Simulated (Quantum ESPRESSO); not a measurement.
# 1T-CaBr2, 1 layer: cutoff convergence, part 2 of 3

Wanted: the cheapest sound input for 1T-CaBr2, 1 layer, from a series that sets result against time.

Quantum ESPRESSO 7.5; plane-wave DFT, PBE, SPMS norm-conserving pseudopotentials.

So far. Step 3 (Ground state: ecutwfc 75 Ry, ecutrho 300 Ry): Counted from each run's own zero (the valence top), the vacuum level differs from the first run's by -1 meV.

## (4) Ground state: ecutwfc 60 Ry, ecutrho 240 Ry

Contents of c2.in:

```
&control
  prefix = 'c2'
  outdir = './out'
  pseudo_dir = './pseudo'
  calculation = 'scf'
  tprnfor = .true.
/
&system
  ibrav = 0
  nat = 3
  ntyp = 2
  ecutwfc = 60
  ecutrho = 240
  occupations = 'smearing'
  smearing = 'fd'
  degauss = 0.004
  assume_isolated = 'esm'
  esm_bc = 'bc1'
/
&electrons
  conv_thr = 1e-07
  mixing_beta = 0.4
  electron_maxstep = 120
  mixing_mode = 'local-TF'
/
ATOMIC_SPECIES
  Br  79.9040  35_Br_7_2.1_2.2_pbe_n_v1.0.upf
  Ca  40.0780  20_Ca_10_2.3_2.7_pbe_n_v1.0.upf
CELL_PARAMETERS angstrom
  4.27000000000000 0.00000000000000 0.00000000000000
  -2.13500000000000 3.69792847415955 0.00000000000000
  0.00000000000000 0.00000000000000 20.02392504316272
ATOMIC_POSITIONS crystal
  Br  0.666666666667 0.333333333333 -0.075507799711
  Ca  0.000000000000 0.000000000000 0.000000000000
  Br  0.333333333333 0.666666666667 0.075507799711
K_POINTS automatic
  6 6 1 0 0 0
```

Command:

```console
> OMP_NUM_THREADS=1 mpirun -n 4 pw.x -nk 2 -in c2.in > c2.out
```

What it wrote:

```text
[banner, memory and clock lines left out]
Program PWSCF v.7.5 starts
[...]
Message from routine setup:
[...]
number of electrons       =        24.00
     number of Kohn-Sham states=           16
     kinetic-energy cutoff     =      60.0000  Ry
     charge density cutoff     =     240.0000  Ry
[...]
number of k points=     7  Fermi-Dirac smearing, width (Ry)=  0.0040
[...]
Dense  grid:   134035 G-vectors     FFT dimensions: (  40,  40, 192)
[...]
negative rho (up, down):  9.059E-06 0.000E+00
     Starting wfcs are   13 randomized atomic wfcs +    3 random wfcs
[...]
estimated scf accuracy    <       0.05005733 Ry
[...]
estimated scf accuracy    <       0.03116251 Ry
[...]
estimated scf accuracy    <       0.00540597 Ry
[...]
estimated scf accuracy    <       0.00335808 Ry
[...]
estimated scf accuracy    <       0.00375046 Ry
[...]
estimated scf accuracy    <       0.00116752 Ry
[...]
estimated scf accuracy    <       0.00074780 Ry
[...]
negative rho (up, down):  4.905E-04 0.000E+00
[...]
estimated scf accuracy    <       0.00025900 Ry
[...]
negative rho (up, down):  9.551E-04 0.000E+00
[...]
estimated scf accuracy    <       0.00009176 Ry
[...]
negative rho (up, down):  3.309E-04 0.000E+00
[...]
estimated scf accuracy    <       0.00028772 Ry
[...]
negative rho (up, down):  3.516E-04 0.000E+00
[...]
estimated scf accuracy    <       0.00002688 Ry
[...]
negative rho (up, down):  1.235E-05 0.000E+00
[...]
estimated scf accuracy    <       0.00003286 Ry
[...]
negative rho (up, down):  3.430E-05 0.000E+00
[...]
estimated scf accuracy    <       0.00000282 Ry
[...]
negative rho (up, down):  4.713E-05 0.000E+00
[...]
estimated scf accuracy    <       0.00000305 Ry
[...]
negative rho (up, down):  2.410E-05 0.000E+00
[...]
estimated scf accuracy    <       0.00000021 Ry
[...]
negative rho (up, down):  7.990E-06 0.000E+00
[...]
estimated scf accuracy    <       0.00000114 Ry
[...]
negative rho (up, down):  3.395E-06 0.000E+00
[...]
estimated scf accuracy    <       0.00000051 Ry
[...]
the Fermi energy is    -5.5343 ev
!    total energy              =    -140.59916466 Ry
     estimated scf accuracy    <          7.0E-09 Ry
     smearing contrib. (-TS)   =       0.00000000 Ry
     internal energy E=F+TS    =    -140.59916466 Ry
[...]
one-electron contribution =     316.97334858 Ry
     hartree contribution      =    -160.22842235 Ry
     xc contribution           =     -35.26969365 Ry
     ewald contribution        =    -262.07439724 Ry
     convergence has been achieved in  18 iterations
[...]
Total force =     0.011998     Total SCF correction =     0.000022
[...]
```

Wall time 43 s (4 MPI ranks of Intel Xeon Platinum 8488C (Sapphire Rapids), shared host); peak memory 0.47 GiB; 2.9 min of CPU time.

Read from the output:

* free energy: -1912.9491 eV
* Fermi energy: -5.534 eV
* valence top, on the run's zero: -7.551 eV
* conduction bottom, on the run's zero: -2.505 eV
* vacuum line at the lower end of the cell, over the valence top: 7.551 eV
* vacuum line at the upper end of the cell, over the valence top: 7.551 eV

The program's own clock; routines nest. Time by routine:

| routine | wall time (s) | calls |
| --- | --- | --- |
| PWSCF | 42.65 | 1 |
| electrons | 41.15 | 1 |
| c_bands | 25.03 | 19 |
| cegterg | 21 | 76 |
| h_psi | 17.18 | 829 |
| vloc_psi | 14.13 | 829 |
| fftw | 13.59 | 10558 |
| mix_rho | 11.68 | 19 |
| ffts | 4.37 | 1834 |
| sum_band | 2.85 | 19 |
| calbec | 1.77 | 845 |
| h_psi:calbec | 1.73 | 829 |
| v_of_rho | 1.32 | 19 |
| init_run | 1.21 | 1 |

Counted from each run's own zero (the valence top), the vacuum level differs from the first run's by -1 meV.

## (5) Ground state: ecutwfc 51 Ry, ecutrho 204 Ry

c3.in, as its differences from the input of step 4:

```diff
@@ -1,3 +1,3 @@
 &control
-  prefix = 'c2'
+  prefix = 'c3'
   outdir = './out'
@@ -11,4 +11,4 @@
   ntyp = 2
-  ecutwfc = 60
-  ecutrho = 240
+  ecutwfc = 51
+  ecutrho = 204
   occupations = 'smearing'
```

Command:

```console
> OMP_NUM_THREADS=1 mpirun -n 4 pw.x -nk 2 -in c3.in > c3.out
```

What it wrote:

```text
[banner, memory and clock lines left out]
Program PWSCF v.7.5 starts
[...]
Message from routine setup:
[...]
number of electrons       =        24.00
     number of Kohn-Sham states=           16
     kinetic-energy cutoff     =      51.0000  Ry
     charge density cutoff     =     204.0000  Ry
[...]
number of k points=     7  Fermi-Dirac smearing, width (Ry)=  0.0040
[...]
Dense  grid:   105149 G-vectors     FFT dimensions: (  40,  40, 180)
[...]
negative rho (up, down):  5.707E-06 0.000E+00
     Starting wfcs are   13 randomized atomic wfcs +    3 random wfcs
[...]
estimated scf accuracy    <       0.04972828 Ry
[...]
estimated scf accuracy    <       0.03104747 Ry
[...]
estimated scf accuracy    <       0.00484644 Ry
[...]
estimated scf accuracy    <       0.00293078 Ry
[...]
estimated scf accuracy    <       0.00256792 Ry
[...]
estimated scf accuracy    <       0.00084547 Ry
[...]
negative rho (up, down):  1.431E-05 0.000E+00
[...]
estimated scf accuracy    <       0.00038775 Ry
[...]
negative rho (up, down):  3.853E-04 0.000E+00
[...]
estimated scf accuracy    <       0.00030698 Ry
[...]
negative rho (up, down):  8.602E-04 0.000E+00
[...]
estimated scf accuracy    <       0.00005763 Ry
[...]
negative rho (up, down):  2.371E-04 0.000E+00
[...]
estimated scf accuracy    <       0.00017895 Ry
[...]
negative rho (up, down):  1.902E-04 0.000E+00
[...]
estimated scf accuracy    <       0.00004258 Ry
[...]
negative rho (up, down):  2.219E-05 0.000E+00
[...]
estimated scf accuracy    <       0.00001341 Ry
[...]
negative rho (up, down):  5.651E-05 0.000E+00
[...]
estimated scf accuracy    <       0.00000242 Ry
[...]
negative rho (up, down):  4.150E-05 0.000E+00
[...]
estimated scf accuracy    <       0.00000157 Ry
[...]
the Fermi energy is    -5.5284 ev
!    total energy              =    -140.59913708 Ry
     estimated scf accuracy    <       0.00000007 Ry
     smearing contrib. (-TS)   =       0.00000000 Ry
     internal energy E=F+TS    =    -140.59913708 Ry
[...]
one-electron contribution =     316.97665899 Ry
     hartree contribution      =    -160.23222032 Ry
     xc contribution           =     -35.26917852 Ry
     ewald contribution        =    -262.07439724 Ry
     convergence has been achieved in  15 iterations
[...]
Total force =     0.012699     Total SCF correction =     0.000009
[...]
```

It took 35 s on 4 MPI ranks; peak memory 0.41 GiB; 2.3 min of CPU time.

Numbers from this step:

```
free energy                                                    : -1912.9487 eV
Fermi energy                                                   : -5.528 eV
valence top, on the run's zero                                 : -7.553 eV
conduction bottom, on the run's zero                           : -2.507 eV
vacuum line at the lower end of the cell, over the valence top : 7.553 eV
vacuum line at the upper end of the cell, over the valence top : 7.553 eV
```

The program's own clock; routines nest. Time by routine:

| routine | wall time (s) | calls |
| --- | --- | --- |
| PWSCF | 33.94 | 1 |
| electrons | 32.3 | 1 |
| c_bands | 20.9 | 16 |
| cegterg | 17.19 | 64 |
| h_psi | 14.31 | 859 |
| vloc_psi | 11.92 | 859 |
| fftw | 11.05 | 9364 |
| mix_rho | 7.8 | 16 |
| ffts | 3.04 | 1444 |
| sum_band | 2.11 | 16 |
| calbec | 1.35 | 875 |
| h_psi:calbec | 1.32 | 859 |
| init_run | 1.27 | 1 |
| v_of_rho | 1.13 | 16 |

Counted from each run's own zero (the valence top), the vacuum level differs from the first run's by +0 meV.

## (6) SCF with pw.x: ecutwfc 42 Ry, ecutrho 168 Ry

c4.in, as its differences from the input of step 5:

```diff
@@ -1,3 +1,3 @@
 &control
-  prefix = 'c3'
+  prefix = 'c4'
   outdir = './out'
@@ -11,4 +11,4 @@
   ntyp = 2
-  ecutwfc = 51
-  ecutrho = 204
+  ecutwfc = 42
+  ecutrho = 168
   occupations = 'smearing'
```

Command:

```console
> OMP_NUM_THREADS=1 mpirun -n 4 pw.x -nk 2 -in c4.in > c4.out
```

What it wrote:

```text
[banner, memory and clock lines left out]
Program PWSCF v.7.5 starts
[...]
Message from routine setup:
[...]
number of electrons       =        24.00
     number of Kohn-Sham states=           16
     kinetic-energy cutoff     =      42.0000  Ry
     charge density cutoff     =     168.0000  Ry
[...]
number of k points=     7  Fermi-Dirac smearing, width (Ry)=  0.0040
[...]
Dense  grid:    78469 G-vectors     FFT dimensions: (  36,  36, 160)
[...]
negative rho (up, down):  7.106E-06 0.000E+00
     Starting wfcs are   13 randomized atomic wfcs +    3 random wfcs
[...]
estimated scf accuracy    <       0.04977408 Ry
[...]
estimated scf accuracy    <       0.03109242 Ry
[...]
estimated scf accuracy    <       0.00402964 Ry
[...]
estimated scf accuracy    <       0.00187674 Ry
[...]
estimated scf accuracy    <       0.00135225 Ry
[...]
estimated scf accuracy    <       0.00044073 Ry
[...]
negative rho (up, down):  2.695E-04 0.000E+00
[...]
estimated scf accuracy    <       0.00035193 Ry
[...]
negative rho (up, down):  5.344E-04 0.000E+00
[...]
estimated scf accuracy    <       0.00009544 Ry
[...]
negative rho (up, down):  9.538E-04 0.000E+00
[...]
estimated scf accuracy    <       0.00004889 Ry
[...]
negative rho (up, down):  1.934E-04 0.000E+00
[...]
estimated scf accuracy    <       0.00003434 Ry
[...]
negative rho (up, down):  1.352E-04 0.000E+00
[...]
estimated scf accuracy    <       0.00001191 Ry
[...]
negative rho (up, down):  1.482E-04 0.000E+00
[...]
estimated scf accuracy    <       0.00000112 Ry
[...]
negative rho (up, down):  4.442E-05 0.000E+00
[...]
estimated scf accuracy    <       0.00000105 Ry
[...]
negative rho (up, down):  4.951E-06 0.000E+00
[...]
estimated scf accuracy    <       0.00000067 Ry
[...]
negative rho (up, down):  6.544E-06 0.000E+00
[...]
estimated scf accuracy    <       0.00000011 Ry
[...]
the Fermi energy is    -5.5658 ev
!    total energy              =    -140.59912466 Ry
     estimated scf accuracy    <       0.00000003 Ry
     smearing contrib. (-TS)   =       0.00000000 Ry
     internal energy E=F+TS    =    -140.59912466 Ry
[...]
one-electron contribution =     316.97628083 Ry
     hartree contribution      =    -160.23147198 Ry
     xc contribution           =     -35.26953628 Ry
     ewald contribution        =    -262.07439724 Ry
     convergence has been achieved in  16 iterations
[...]
Total force =     0.012166     Total SCF correction =     0.000497
[...]
```

It took 20 s on 4 MPI ranks; peak memory 0.35 GiB.

Read from the output:

```
free energy                                                    : -1912.9485 eV
Fermi energy                                                   : -5.566 eV
valence top, on the run's zero                                 : -7.551 eV
conduction bottom, on the run's zero                           : -2.505 eV
gap by band count                                              : 5.047 eV
vacuum line at the lower end of the cell, over the valence top : 7.551 eV
vacuum line at the upper end of the cell, over the valence top : 7.551 eV
```

The program's own clock; routines nest. Time by routine:

| routine | wall time (s) | calls |
| --- | --- | --- |
| PWSCF | 19.55 | 1 |
| electrons | 18.47 | 1 |
| c_bands | 11.97 | 17 |
| cegterg | 10.25 | 68 |
| h_psi | 8.54 | 774 |
| vloc_psi | 7.18 | 774 |
| fftw | 6.88 | 9402 |
| mix_rho | 4.23 | 17 |
| ffts | 1.68 | 1576 |
| sum_band | 1.26 | 17 |
| calbec | 0.76 | 790 |
| h_psi:calbec | 0.74 | 774 |
| init_run | 0.73 | 1 |
| v_of_rho | 0.58 | 17 |

Counted from each run's own zero (the valence top), the vacuum level differs from the first run's by -2 meV.

## (7) SCF with pw.x: ecutwfc 33 Ry, ecutrho 132 Ry

c5.in, as its differences from the input of step 6:

```diff
@@ -1,3 +1,3 @@
 &control
-  prefix = 'c4'
+  prefix = 'c5'
   outdir = './out'
@@ -11,4 +11,4 @@
   ntyp = 2
-  ecutwfc = 42
-  ecutrho = 168
+  ecutwfc = 33
+  ecutrho = 132
   occupations = 'smearing'
```

Command:

```console
> OMP_NUM_THREADS=1 mpirun -n 4 pw.x -nk 2 -in c5.in > c5.out
```

What it wrote:

```text
[banner, memory and clock lines left out]
Program PWSCF v.7.5 starts
[...]
Message from routine setup:
[...]
number of electrons       =        24.00
     number of Kohn-Sham states=           16
     kinetic-energy cutoff     =      33.0000  Ry
     charge density cutoff     =     132.0000  Ry
[...]
number of k points=     7  Fermi-Dirac smearing, width (Ry)=  0.0040
[...]
Dense  grid:    54637 G-vectors     FFT dimensions: (  30,  30, 144)
[...]
negative rho (up, down):  2.849E-05 0.000E+00
     Starting wfcs are   13 randomized atomic wfcs +    3 random wfcs
[...]
estimated scf accuracy    <       0.05001649 Ry
[...]
estimated scf accuracy    <       0.03166645 Ry
[...]
estimated scf accuracy    <       0.00413144 Ry
[...]
estimated scf accuracy    <       0.00221343 Ry
[...]
estimated scf accuracy    <       0.00162460 Ry
[...]
estimated scf accuracy    <       0.00068302 Ry
[...]
negative rho (up, down):  1.452E-06 0.000E+00
[...]
estimated scf accuracy    <       0.00042687 Ry
[...]
negative rho (up, down):  1.665E-03 0.000E+00
[...]
estimated scf accuracy    <       0.00012304 Ry
[...]
negative rho (up, down):  8.143E-04 0.000E+00
[...]
estimated scf accuracy    <       0.00005423 Ry
[...]
negative rho (up, down):  3.074E-04 0.000E+00
[...]
estimated scf accuracy    <       0.00006108 Ry
[...]
negative rho (up, down):  1.418E-04 0.000E+00
[...]
estimated scf accuracy    <       0.00001809 Ry
[...]
negative rho (up, down):  6.114E-06 0.000E+00
[...]
estimated scf accuracy    <       0.00001128 Ry
[...]
negative rho (up, down):  3.294E-05 0.000E+00
[...]
estimated scf accuracy    <       0.00000034 Ry
[...]
negative rho (up, down):  8.203E-06 0.000E+00
[...]
estimated scf accuracy    <       0.00000114 Ry
[...]
negative rho (up, down):  7.266E-06 0.000E+00
[...]
estimated scf accuracy    <       0.00000014 Ry
[...]
negative rho (up, down):  6.716E-06 0.000E+00
[...]
estimated scf accuracy    <       0.00000021 Ry
[...]
negative rho (up, down):  6.158E-06 0.000E+00
[...]
estimated scf accuracy    <       0.00000027 Ry
[...]
the Fermi energy is    -5.5696 ev
!    total energy              =    -140.59937826 Ry
     estimated scf accuracy    <          6.3E-09 Ry
     smearing contrib. (-TS)   =       0.00000000 Ry
     internal energy E=F+TS    =    -140.59937826 Ry
[...]
one-electron contribution =     316.97761250 Ry
     hartree contribution      =    -160.23280360 Ry
     xc contribution           =     -35.26978992 Ry
     ewald contribution        =    -262.07439724 Ry
     convergence has been achieved in  18 iterations
[...]
Total force =     0.012055     Total SCF correction =     0.000184
[...]
```

It took 15 s on 4 MPI ranks; peak memory 0.29 GiB.

This step gave:

* free energy: -1912.9520 eV
* Fermi energy: -5.570 eV
* valence top, on the run's zero: -7.554 eV
* conduction bottom, on the run's zero: -2.507 eV
* vacuum line at the lower end of the cell, over the valence top: 7.554 eV
* vacuum line at the upper end of the cell, over the valence top: 7.554 eV

(Part 2 of 3 ends here.)

[Logs are printed without paths, hosts, clocks, repeated set-up lines and the standing remarks that a program may print on its own settings, such as how far it seeks lower states.]

[Hosts, paths, dates, database ids (printed as entryN), source tags and the programs' standing remarks are cut or masked in the printed files.]

[Maps of the electrostatic potential energy from the unnamed code leave out the sawtooth potential of an applied field or a dipole correction, so their vacuum need not be flat; planar profiles and work functions include it.]
